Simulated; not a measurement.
# AgWAu in the AlB2 type: electron–phonon coupling and resistivity, part 2 of 4

The plan: relax AgWAu in the AlB2 type, check its phonons, and, if the lattice is stable, compute its Eliashberg function and ρ(T).

DFT PBEsol, scalar-relativistic, plane waves, PAW; PAW set soft_1.

So far. Step 2 (Rough relaxation): The largest force is now zero by symmetry and the largest stress component 0.033 GPa. Step 3 (Relaxation): The largest force is now zero by symmetry and the largest stress component 0.0022 GPa. The relaxed cell has a = 4.589, c = 2.660 Å (conventional setting).

The structure was built from a prototype and need not be the compound's stable phase.

## Step 4: Tight relaxation

No force is left; the cell is relaxed once more with another smearing and tight thresholds.

Contents of input.yaml:

```yaml
crystal:
  lattice:
    - [4.5888329863, 0.0, 0.0]
    - [-2.2944164932, 3.9740459399, 0.0]
    - [0.0, 0.0, 2.660467425]
  atoms:
    - { symbol: W, position: [0.0, 0.0, 0.0] }
    - { symbol: Ag, position: [0.3333333333, 0.6666666667, 0.5] }
    - { symbol: Au, position: [0.6666666667, 0.3333333333, 0.5] }
kpoints:
  mp_grid: { grid: [6, 6, 12] }
hamiltonian:
  xc: pbesol
  pseudopotentials: { kind: paw, paw: { folder: soft_1 }, xc_functional: pbe }
scf:
  occupations: { method: methfessel_paxton, width: 0.2 }
output:
  forces: true
  stress: true
  eigenvalues: true
relax:
  adjacent_minimum: "off"
  f_tol: 0.001
  max_steps: 60
  cell: { stress_tol: 0.01 }
```

Started as:

```sh
> dft run input.yaml --threads 4 --pin off --max-ram 12288MiB --backend cpu --events-out ev --progress --plain --runs-dir out
```

Numbers of over 12 decimals in the logs are rounded to 6 here.

Log:

```text
[the first part of the log is left out]
  E_paw        = -21925.633113  (= ΣΔE_a)
  E_vpaw       = -1056.148161  (= ΣTr[D̂ρ^β])
  E_aug_tail   = 0.002153  (compensation charges beyond the density's cutoff)
  E_ewald      = -7453.020030
  E_core_change = 0.854125  (= ΣΔE_core)
  E_smearing   = -0.004950  (= −TS)
  E_closure    = 0.000000  (closes the sum)
  Σ components = -30787.010567   (vs F -30787.010567, Δ=0.00e0)
[...]
--- Stress (GPa, compression-positive) ---
       -0.000045       0.000000       0.000000
        0.000000      -0.000045       0.000000
        0.000000       0.000000       0.000037
  P = ⅓ Tr σ = -0.0000 GPa (-0.000 kbar)
--- Band table (eV; the first three rows and the last of 49) ---
[...]
--- Relaxed structure (5 steps of the walk, 4 accepted, 1 SCFs on fresh bases) ---
[...]
cell:  # Å, volume = 48.5339 Å³
    - [4.590287, 2.8876623226715278e-11, 0.0]
    - [-2.295143, 3.975305, 0.0]
    - [0.0, 0.0, 2.659716]
  atoms:
    - { symbol: W, position: [0, 0, 0.0] }
    - { symbol: Ag, position: [0.333333, 0.666667, 0.500000] }
    - { symbol: Au, position: [0.666667, 0.333333, 0.500000] }
```

Run time: 6.6 s. Hardware: 4 threads of AMD EPYC 9R14 (Zen 4), shared host; peak memory 0.52 GiB.

Little changed from the start: no atom moved by 0.005 Å and no cell edge by 0.1 %.

Numbers from this step:

```
pressure        : -1.78e-5 GPa
volume per atom : 16.18 Å³/atom
```

The largest force is now zero by symmetry and the largest stress component 4.5e-5 GPa, small enough for phonons.

## Step 5: Lattice stability: q 2×2×2, k 4×4×6

Couplings are defined for a stable lattice alone, so phonons come first.

Contents of input.yaml:

```yaml
crystal:
  lattice:
    - [4.590286979, 0.0, 0.0]
    - [-2.2951434895, 3.9753051344, 0.0]
    - [0.0, 0.0, 2.6597163386]
  atoms:
    - { symbol: W, position: [0.0, 0.0, 0.0] }
    - { symbol: Ag, position: [0.3333333333, 0.6666666667, 0.5] }
    - { symbol: Au, position: [0.6666666667, 0.3333333333, 0.5] }
kpoints:
  mp_grid: { grid: [4, 4, 6] }
hamiltonian:
  xc: pbesol
  pseudopotentials: { kind: paw, paw: { folder: soft_1 }, xc_functional: pbe }
scf:
  occupations: { method: methfessel_paxton, width: 0.2 }
output:
  eigenvalues: true
phonons:
  method: dfpt
  qmesh: [2, 2, 2]
  temperatures: { t_max: 1000, t_step: 50 }
  qpath:
    path:
      - [[0.0, 0.0, 0.0], [0.5, 0.0, 0.0], [0.33333333, 0.33333333, 0.0], [0.0, 0.0, 0.0], [0.0, 0.0, 0.5], [0.5, 0.0, 0.5], [0.33333333, 0.33333333, 0.5], [0.0, 0.0, 0.5]]
      - [[0.5, 0.0, 0.5], [0.5, 0.0, 0.0]]
      - [[0.33333333, 0.33333333, 0.5], [0.33333333, 0.33333333, 0.0]]
    npoints: 10
```

Log:

```text
Warning: phonons: the dynamical matrix that this run interpolates holds no multipole term above the dipole-dipole one, and a site of this crystal is no centre of inversion, so its interpolated transverse optical and acoustic branches and sound speeds can stay off near Gamma, and the density of states and the thermodynamics with them. What a run solves at a wave vector of phonons.qpoints, Gamma apart, where the deck admits one, is free of this, and under fd what a larger phonons.supercell samples
[...]
Crystal: 3 atoms, lattice volume = 48.534 Å³
Basis set: ecut = 420 eV, 939 PW (Γ), exchange–correlation on 64×64×36 points (8 copies of the dense FFT grid, shifted against one another)
Bands: 32, of which v1, the nominal top of the filled ones, is band 26 counted from 1 (25 counted from 0)
Symmetry: 12 space group operations
k-points: 16 of 96 (time reversal used)
[...]
SCF iter   1: F=—  HF=-30792.019583 eV  |F-HF|=—  |Δ(HF+E_count)|=         —  Δρ=1.91e-1  dr2=3.42e1  ethr=3.10e-3  ⟨swp⟩=4.3  Hψ=1680  notcnv=0
[...]
SCF iter  12: F=-30787.009940 eV  HF=-30787.009940 eV  |F-HF|=7.28e-12  |Δ(HF+E_count)|=  1.46e-11  S|Δr|=    0.00e0  Δρ=3.98e-8  dr2=1.21e-12  ethr=1.00e-12  ⟨swp⟩=7.1  Hψ=2202  notcnv=0
SCF 1 converged in 12 iterations: F = -30787.009940 eV  dr2 = 1.21e-12
[...]
SCF iter   1: F=—  HF=-30787.009940 eV  |F-HF|=—  |Δ(HF+E_count)|=         —  Δρ=2.89e-7  dr2=4.33e-11  ethr=7.90e-9  ⟨swp⟩=3.4  Hψ=3102  notcnv=0
eigensolver tolerance schedule: the retry pair's looser diagonalisation over-reported the residual by 94725.67 of it (diagonalisation noise at 0.32 of the residual, at the tolerance the schedule requests for it); recorded, not acted on — ethr = c·dr2/N_el stays at c = 1.0e-1
[...]
SCF iter   2: F=—  HF=-30787.009940 eV  |F-HF|=—  |Δ(HF+E_count)|=   1.83e-9  S|Δr|=    0.00e0  Δρ=1.68e-7  dr2=1.33e-11  ethr=1.00e-12  ⟨swp⟩=3.1  Hψ=1170  notcnv=0
SCF iter   3: F=-30787.009940 eV  HF=-30787.009940 eV  |F-HF|=3.64e-12  |Δ(HF+E_count)|=  3.64e-12  S|Δr|=    0.00e0  Δρ=9.49e-8  dr2=3.74e-12  ethr=1.00e-12  ⟨swp⟩=3.5  Hψ=1217  notcnv=0
SCF 2 converged in 3 iterations: F = -30787.009940 eV  dr2 = 3.74e-12
phonons: the bands overlap, so this run is a metal and interpolates without the dipole-dipole term. If the crystal is really an insulator or semiconductor, its LO-TO splitting is missing
NSCF: frozen V_eff on 16 k-points
WARN: eigensolver did not converge (k=9): 1 band(s) unlocked after 20 sweeps at ethr=1.27e-12 eV (storage-precision floor; scheduled 1.00e-12 eV) (lowest unlocked band 31, counted from 0; max residual 1.36e-2 eV among the unlocked bands, 1.36e-2 eV over every band; other slots of this pass that fall short are told together in one closing line; warning suppressed until the next SCF loop or pass starts)
[...]
DFPT response loops at q = (0, 0, 0) (fractional): preconditioner auto → Kerker (q_TF=auto, 2.760 Å⁻¹) (partly filled bands, converged f_vac=0.000); β = 1.00, the filter's whole step (`scf.mixing.beta` (0.50) is not read by the response loops under this deck's `scf.mixing.preconditioner`; to damp them name `kerker` or `kerker_dos`, under which they read `scf.mixing.beta`, and type it under 1.00, their step now; both keys bind the ground state too); Broyden in place of MSR1
[...]
SCF converged after 12 iterations
Stability not checked: this state was not tested for a lower state beside it, because cold or Methfessel-Paxton smearing, or corrected tetrahedra, fill the levels in a way that the test cannot read (fill_not_monotonic; see scf.lower_state_search)
Free energy (F): -30787.009940 eV
[...]
Internal energy: -30787.006570 eV  (E = F + TS)
E sigma→0 (E₀):  -30787.009098 eV
Entropy (-TS):   -0.003370 eV (-1.123 meV/atom)
Fermi energy:    21.268771 eV
Step filling:    the computed levels leave a gap of 0.0504 eV = 0.3 smearing widths at the electron count; against every level under it full and every level over it empty, smearing changes F+E_penalty+E_count by +0.124 meV and its σ→0 estimate by +0.967 meV
[...]
--- Band table (eV; the first three rows and the last of 16) ---
  k-point 0: bands = [... 22 lower, 17.5485, 17.5746, 18.4686, 18.4686, 23.6845, 23.6845, 24.6458, 26.2120, ... 2 higher]
  k-point 1: bands = [... 22 lower, 16.9921, 18.8791, 19.6821, 19.6821, 22.2976, 22.2976, 24.8217, 27.2524, ... 2 higher]
  k-point 2: bands = [... 22 lower, 17.4582, 20.9004, 20.9004, 21.4207, 21.4207, 21.6531, 25.3981, 26.7427, ... 2 higher]
  k-point 15: bands = [... 22 lower, 19.1169, 19.7880, 19.8919, 20.2805, 22.1376, 22.3946, 24.2633, 26.0770, ... 2 higher]
--- Phonons (Γ-DFPT): 6 representative perturbations + reference (Σ response iterations 18) ---
  ASR residual: 5.778e-5 → 0.000e0 eV/Å²; symmetrization residual: 2.308e-5 eV/Å²
  ASR residual per site (eV/Å²): 5.31e-6 2.47e-5 5.78e-5
  Γ frequencies (cm⁻¹): 0.00 0.00 0.00 44.42 91.68 107.86 107.86 195.92 195.92
--- Phonons (arbitrary-q DFPT): 4 irreducible q on the 2×2×2 mesh ---
  q = [0.0000, 0.0000, 0.0000] (star 1, of the zone-centre solve; hermiticity 4.13e-6, symmetrization 1.07e-12): -0.00 0.00 0.00 44.42 91.68 107.86 107.86 195.92 195.92
  q = [0.0000, 0.0000, -0.5000] (star 1, 6 solved perturbations in 132 linear systems a pass and spin channel, the states on 28 of 96 k-point pairs; hermiticity 8.41e-7, symmetrization 2.52e-12): 35.06 64.54 64.54 164.46 164.46 187.38 187.38 192.27 227.21
  q = [0.0000, -0.5000, 0.0000] (star 3, 9 solved perturbations on 28 of 96 k-point pairs; hermiticity 4.62e-5, symmetrization 1.04e-5): 32.89 55.36 68.73 71.50 84.97 91.45 124.58 180.01 204.54
[...]
sum rule: each row above includes the acoustic sum rule's correction from the zone centre's row sums; it moved no ω² by more than (0.28 cm⁻¹)²
  mesh force constants: q→R imaginary residual 1.18e-17; ASR residual 5.778e-5 → 0.000e0 eV/Å²; symmetrization residual 1.599e-14 eV/Å²
  interpolated dispersion: 93 rows × 9 modes
  density of states and harmonic sums: on the 16×16×24 q-mesh, interpolated from the force constants of a 2×2×2 supercell (no non-analytic term)
  largest difference from the sums on the solved wave vectors: F 4.44e-2 eV, S 7.42e-5 and C_V 2.99e-5 eV/K
  zero-point energy: 0.067449 eV/cell   skipped modes (ω ≤ 0): 152, of them read as no rigid motion or as one in doubt: 149 (4.028e-1 modes/cell left out, lowest -66.92 cm⁻¹)   left out of the sums: 4.48e-2 of the cell's modes: C_V's classical limit lies that fraction below 3 k_B per atom; for a crystal, a wire or a layer, F and S can be off by more, and a phonons.interpolated_qmesh denser along its periods is the remedy for the sampling
```

Elapsed: 23 s, on 4 threads; peak memory 0.63 GiB; 84 s of CPU time.

Reading the cycles: dr2 is the Hartree energy of the density residual (eV), the measure of convergence; HF is the Harris–Foulkes estimate of the energy, which meets the free energy F at convergence.

Numbers from this step:

```yaml
share_of_imaginary_modes_in_the_plain_interpolation_between_solved_wavevectors: 0.0448
highest_frequency_solved_or_plainly_interpolated: 227.2 cm⁻¹
```

Solved on the 2×2×2 mesh alone; all other wavevectors are interpolated. Phonon branches along the path, in cm⁻¹:

| point | branch 1 | branch 2 | branch 3 | branch 4 | branch 5 | branch 6 | branch 7 | branch 8 | branch 9 |
| --- | --- | --- | --- | --- | --- | --- | --- | --- | --- |
| Γ | 0 | 0 | 0 | 44 | 92 | 108 | 108 | 196 | 196 |
| halfway | 30 | 42 | 46 | 80 | 83 | 99 | 102 | 191 | 200 |
| M | 33 | 55 | 69 | 72 | 85 | 92 | 125 | 180 | 204 |
| halfway | 36 | 54 | 67 | 69 | 85 | 89 | 131 | 181 | 203 |
| K | 40 | 54 | 65 | 68 | 85 | 87 | 138 | 181 | 202 |
| halfway | 33 | 42 | 51 | 81 | 89 | 98 | 100 | 190 | 201 |
| Γ | 0 | 0 | 0 | 44 | 92 | 108 | 108 | 196 | 196 |
| halfway | 53 | 56 | 56 | 135 | 135 | 139 | 167 | 192 | 192 |
| A | 35 | 64 | 64 | 164 | 164 | 187 | 187 | 192 | 227 |
| halfway | -43 | 54 | 82 | 155 | 159 | 177 | 187 | 195 | 226 |
| L | -64 | 41 | 104 | 145 | 154 | 160 | 187 | 198 | 224 |
| halfway | -65 | 48 | 105 | 146 | 151 | 158 | 185 | 198 | 224 |
| H | -67 | 53 | 107 | 147 | 148 | 156 | 183 | 198 | 224 |
| halfway | -50 | 54 | 85 | 153 | 157 | 175 | 186 | 196 | 225 |
| A | 35 | 64 | 64 | 164 | 164 | 187 | 187 | 192 | 227 |
| jump to L | -64 | 41 | 104 | 145 | 154 | 160 | 187 | 198 | 224 |
| halfway | 9 | 58 | 104 | 124 | 127 | 143 | 164 | 171 | 197 |
| M | 33 | 55 | 69 | 72 | 85 | 92 | 125 | 180 | 204 |
| jump to H | -67 | 53 | 107 | 147 | 148 | 156 | 183 | 198 | 224 |
| halfway | -13 | 61 | 106 | 116 | 136 | 143 | 164 | 172 | 192 |
| K | 40 | 54 | 65 | 68 | 85 | 87 | 138 | 181 | 202 |

The phonon branches as a text plot (rows in cm⁻¹):

```
    221 |                      ******************        *
    209 |    ***              *                  *    *** *
    197 |****   **************  ***************** ****   * ******
    184 |   *********        ********************* *  ******   **
    172 |                   * *    **       *     ****     ****
    160 |                    * **********************    ****
    147 |                  * **     *********    *  *    ** **
    135 |       ****        *                    *** *    *******
    123 |     **          **                        *****    *
    111 |**  *      *  ***              ***      *** *   ******
     98 | ****      ***  **         ****   *        ****     ***
     86 |****************          *        *         ***      **
     74 |    ***** ***            *          **       ***      *
     62 |  * *  ***** *    ********          ****   ****   ******
     49 |** *********  ********    *** ******    ***   ****   * *
     37 | *************   *    ***    *         *    *  *    *
     25 | **         *** *                     *
     13 |*             * *                          *
      0 |               *
    -12 |                         *                         *
    -24 |                                     *
    -36 |                                    *     *
    -49 |                          *              *        *
    -61 |                           *********    *       **
         Γ    M  K      Γ       A     L  H     A|L     M|H      K
```

Lowest modes at the softest wavevector of the mesh. The modes at q = (0.500, 0.000, 0.500) (shares of kinetic energy by element, %) (negative means imaginary):

| mode | frequency (cm⁻¹) | W % | Ag % | Au % |
| --- | --- | --- | --- | --- |
| 1 | -64.0 | 97 | 1 | 2 |
| 2 | 40.7 | 0 | 32 | 68 |
| 3 | 104.0 | 1 | 5 | 94 |
| 4 | 145.4 | 99 | 1 | 0 |
| 5 | 153.5 | 100 | 0 | 0 |
| 6 | 159.5 | 2 | 94 | 4 |

Displacements in mode 1 (-64.0 cm⁻¹), the largest set to 1, in the home cell:
```
W1  0.00 0.00 1.00
Ag2 0.13 0.07 0.00
Au3 0.11 0.07 0.00
```

Displacements in mode 5 (153.5 cm⁻¹), the largest set to 1, in the home cell:
```
W1  -0.58  1.00  0.00
Ag2  0.00  0.00  0.00
Au3  0.00  0.00  0.00
```

Among the solved wavevectors the lowest mode, translations apart, is -64 cm⁻¹, imaginary.

## Step 6: Phonons: q 3×3×3, k 6×6×9

An imaginary mode on so few k-points may come from the sampling, so the phonons are repeated with another q and k mesh.

input.yaml, as its differences from that of step 5:

```diff
@@ -10,3 +10,3 @@
 kpoints:
-  mp_grid: { grid: [4, 4, 6] }
+  mp_grid: { grid: [6, 6, 9] }
 hamiltonian:
@@ -20,3 +20,3 @@
   method: dfpt
-  qmesh: [2, 2, 2]
+  qmesh: [3, 3, 3]
   temperatures: { t_max: 1000, t_step: 50 }
```

Log:

```text
[...]
Crystal: 3 atoms, lattice volume = 48.534 Å³
Basis set: ecut = 420 eV, 939 PW (Γ), exchange–correlation on 64×64×36 points (8 copies of the dense FFT grid, shifted against one another)
Bands: 32, of which v1, the nominal top of the filled ones, is band 26 counted from 1 (25 counted from 0)
Symmetry: 12 space group operations
k-points: 35 of 324 (time reversal used)
[...]
SCF iter   1: F=—  HF=-30792.138591 eV  |F-HF|=—  |Δ(HF+E_count)|=         —  Δρ=1.92e-1  dr2=3.45e1  ethr=3.10e-3  ⟨swp⟩=4.4  Hψ=3671  notcnv=0
[...]
SCF iter  12: F=-30787.032590 eV  HF=-30787.032590 eV  |F-HF|=0.00e0  |Δ(HF+E_count)|=  7.28e-12  S|Δr|=    0.00e0  Δρ=4.06e-8  dr2=1.09e-12  ethr=1.00e-12  ⟨swp⟩=7.1  Hψ=4668  notcnv=0
SCF 1 converged in 12 iterations: F = -30787.032590 eV  dr2 = 1.09e-12
[...]
SCF iter   3: F=-30787.032590 eV  HF=-30787.032590 eV  |F-HF|=3.64e-12  |Δ(HF+E_count)|=  3.64e-12  S|Δr|=    0.00e0  Δρ=8.96e-8  dr2=2.79e-12  ethr=1.00e-12  ⟨swp⟩=3.5  Hψ=2748  notcnv=0
SCF 2 converged in 3 iterations: F = -30787.032590 eV  dr2 = 2.79e-12
[...]
WARN: eigensolver did not converge in 2 slots of this pass, the one above among them; of largest residual over every band (k=17): 1 band(s) unlocked (lowest unlocked band 31, counted from 0; max residual 1.13e-4 eV among the unlocked bands, 1.13e-4 eV over every band); of lowest unlocked band (k=16): band 31
[...]
SCF converged after 12 iterations
[...]
Free energy (F): -30787.032590 eV
[...]
Internal energy: -30787.028082 eV  (E = F + TS)
E sigma→0 (E₀):  -30787.031463 eV
Entropy (-TS):   -0.004508 eV (-1.503 meV/atom)
Fermi energy:    21.178095 eV
[...]
--- Band table (eV; the first three rows and the last of 35) ---
  k-point 0: bands = [... 22 lower, 17.5324, 17.6675, 18.4494, 18.4494, 23.7101, 23.7101, 24.6312, 26.1990, ... 2 higher]
  k-point 1: bands = [... 22 lower, 17.2332, 18.2569, 19.1170, 19.1170, 22.9207, 22.9207, 24.7132, 27.0269, ... 2 higher]
  k-point 2: bands = [... 22 lower, 16.6933, 19.9079, 20.2380, 20.2380, 21.7620, 21.7620, 24.9299, 27.0315, ... 2 higher]
  k-point 34: bands = [... 22 lower, 18.9229, 19.2616, 20.2240, 20.3706, 21.8425, 23.0105, 23.9847, 24.7434, ... 2 higher]
[...]
ASR residual: 7.452e-5 → 0.000e0 eV/Å²; symmetrization residual: 1.934e-5 eV/Å²
  ASR residual per site (eV/Å²): 1.12e-5 2.39e-6 7.45e-5
  Γ frequencies (cm⁻¹): 0.00 0.00 0.00 26.39 92.58 114.17 114.17 197.68 197.68
--- Phonons (arbitrary-q DFPT): 6 irreducible q on the 3×3×3 mesh ---
[...]
interpolated dispersion: 93 rows × 9 modes
[...]
zero-point energy: 0.070570 eV/cell   skipped modes (ω ≤ 0): 3   left out of the sums: 4.29e-5 of the cell's modes: C_V's classical limit lies that fraction below 3 k_B per atom; for a crystal, a wire or a layer, F and S can be off by more, and a phonons.interpolated_qmesh denser along its periods is the remedy for the sampling
```

Wall time 1.9 min (4 threads); peak memory 1.1 GiB; 7.4 min of CPU time.

This step gave:

```yaml
zero_point_energy: 0.07057 eV/cell
share_of_imaginary_modes_in_the_plain_interpolation_between_solved_wavevectors: 0
highest_frequency_solved_or_plainly_interpolated: 225.8 cm⁻¹
debye_temperature_second_moment: 253 K
```

Solved on the 3×3×3 mesh alone; all other wavevectors are interpolated. Phonon branches along the path, in cm⁻¹:

| point | branch 1 | branch 2 | branch 3 | branch 4 | branch 5 | branch 6 | branch 7 | branch 8 | branch 9 |
| --- | --- | --- | --- | --- | --- | --- | --- | --- | --- |
| Γ | 0 | 0 | 0 | 26 | 93 | 114 | 114 | 198 | 198 |
| halfway | 27 | 37 | 44 | 84 | 87 | 106 | 110 | 192 | 202 |
| M | 34 | 58 | 72 | 75 | 91 | 91 | 124 | 181 | 204 |
| halfway | 40 | 58 | 62 | 74 | 84 | 86 | 131 | 182 | 203 |
| K | 45 | 56 | 58 | 73 | 77 | 79 | 138 | 182 | 202 |
| halfway | 31 | 40 | 45 | 85 | 95 | 105 | 106 | 191 | 202 |
| Γ | 0 | 0 | 0 | 26 | 93 | 114 | 114 | 198 | 198 |
| halfway | 46 | 46 | 116 | 116 | 123 | 134 | 165 | 193 | 193 |
| A | 69 | 69 | 117 | 117 | 159 | 187 | 189 | 189 | 226 |
| halfway | 57 | 83 | 109 | 115 | 155 | 182 | 190 | 191 | 224 |
| L | 46 | 108 | 109 | 119 | 140 | 174 | 192 | 194 | 222 |
| halfway | 55 | 112 | 113 | 121 | 139 | 168 | 193 | 194 | 222 |
| H | 62 | 118 | 120 | 120 | 138 | 162 | 194 | 195 | 222 |
| halfway | 57 | 86 | 109 | 115 | 154 | 178 | 191 | 192 | 223 |
| A | 69 | 69 | 117 | 117 | 159 | 187 | 189 | 189 | 226 |
| jump to L | 46 | 108 | 109 | 119 | 140 | 174 | 192 | 194 | 222 |
| halfway | 60 | 98 | 106 | 111 | 121 | 140 | 163 | 176 | 198 |
| M | 34 | 58 | 72 | 75 | 91 | 91 | 124 | 181 | 204 |
| jump to H | 62 | 118 | 120 | 120 | 138 | 162 | 194 | 195 | 222 |
| halfway | 59 | 98 | 98 | 112 | 130 | 141 | 162 | 174 | 197 |
| K | 45 | 56 | 58 | 73 | 77 | 79 | 138 | 182 | 202 |

The phonon branches as a text plot (rows in cm⁻¹):

```
    221 |                       *****************        *
    212 |                      *                 *        *
    202 |****************     *                   * *****  * ****
    193 |****       **** ***************************     ****
    183 |    *******         *  ****         ***** *  *** *   ***
    174 |                      *    ****   **    *****     ***
    165 |                   * *         ***         *    ****
    155 |                    * *****         ****  *
    146 |                  *  *     **     **
    136 |       ***         **        *****      ** **   ** *****
    127 |     **   *        *                      *  *** ****
    118 |**  *         **************************** **   **  *
    108 | ***       ***    *      ******   ****  ****      ** *
     99 |   **      *    *          **     *      ****      ***
     89 |***  **   * **** *                 *         ***    ***
     80 |   **  ******             *         *        **       **
     71 |  *  *****             ***           ***     ***      **
     61 |    ******   *       **  **    *******     **  *******
     52 | * **   ****        *      ** *         ***           **
     42 |   *   ******   * **         *                *
     33 | ******    ***  **                             *
     24 |***         ****
     14 |*             * *
      5 |*             **
         Γ    M  K      Γ       A     L  H     A|L     M|H      K
```

Among the solved wavevectors the lowest mode, translations apart, is 26.4 cm⁻¹, so these are real on this k mesh. This mesh lacks the wavevector at which the coarser one was unstable.

[end of part 2 of 4]

[Logs are printed without paths, hosts, clocks, repeated set-up lines and the standing remarks that a program may print on its own settings, such as how far it seeks lower states.]

[Hosts, paths, dates, database ids (printed as entryN), source tags and the programs' standing remarks are cut or masked in the printed files.]
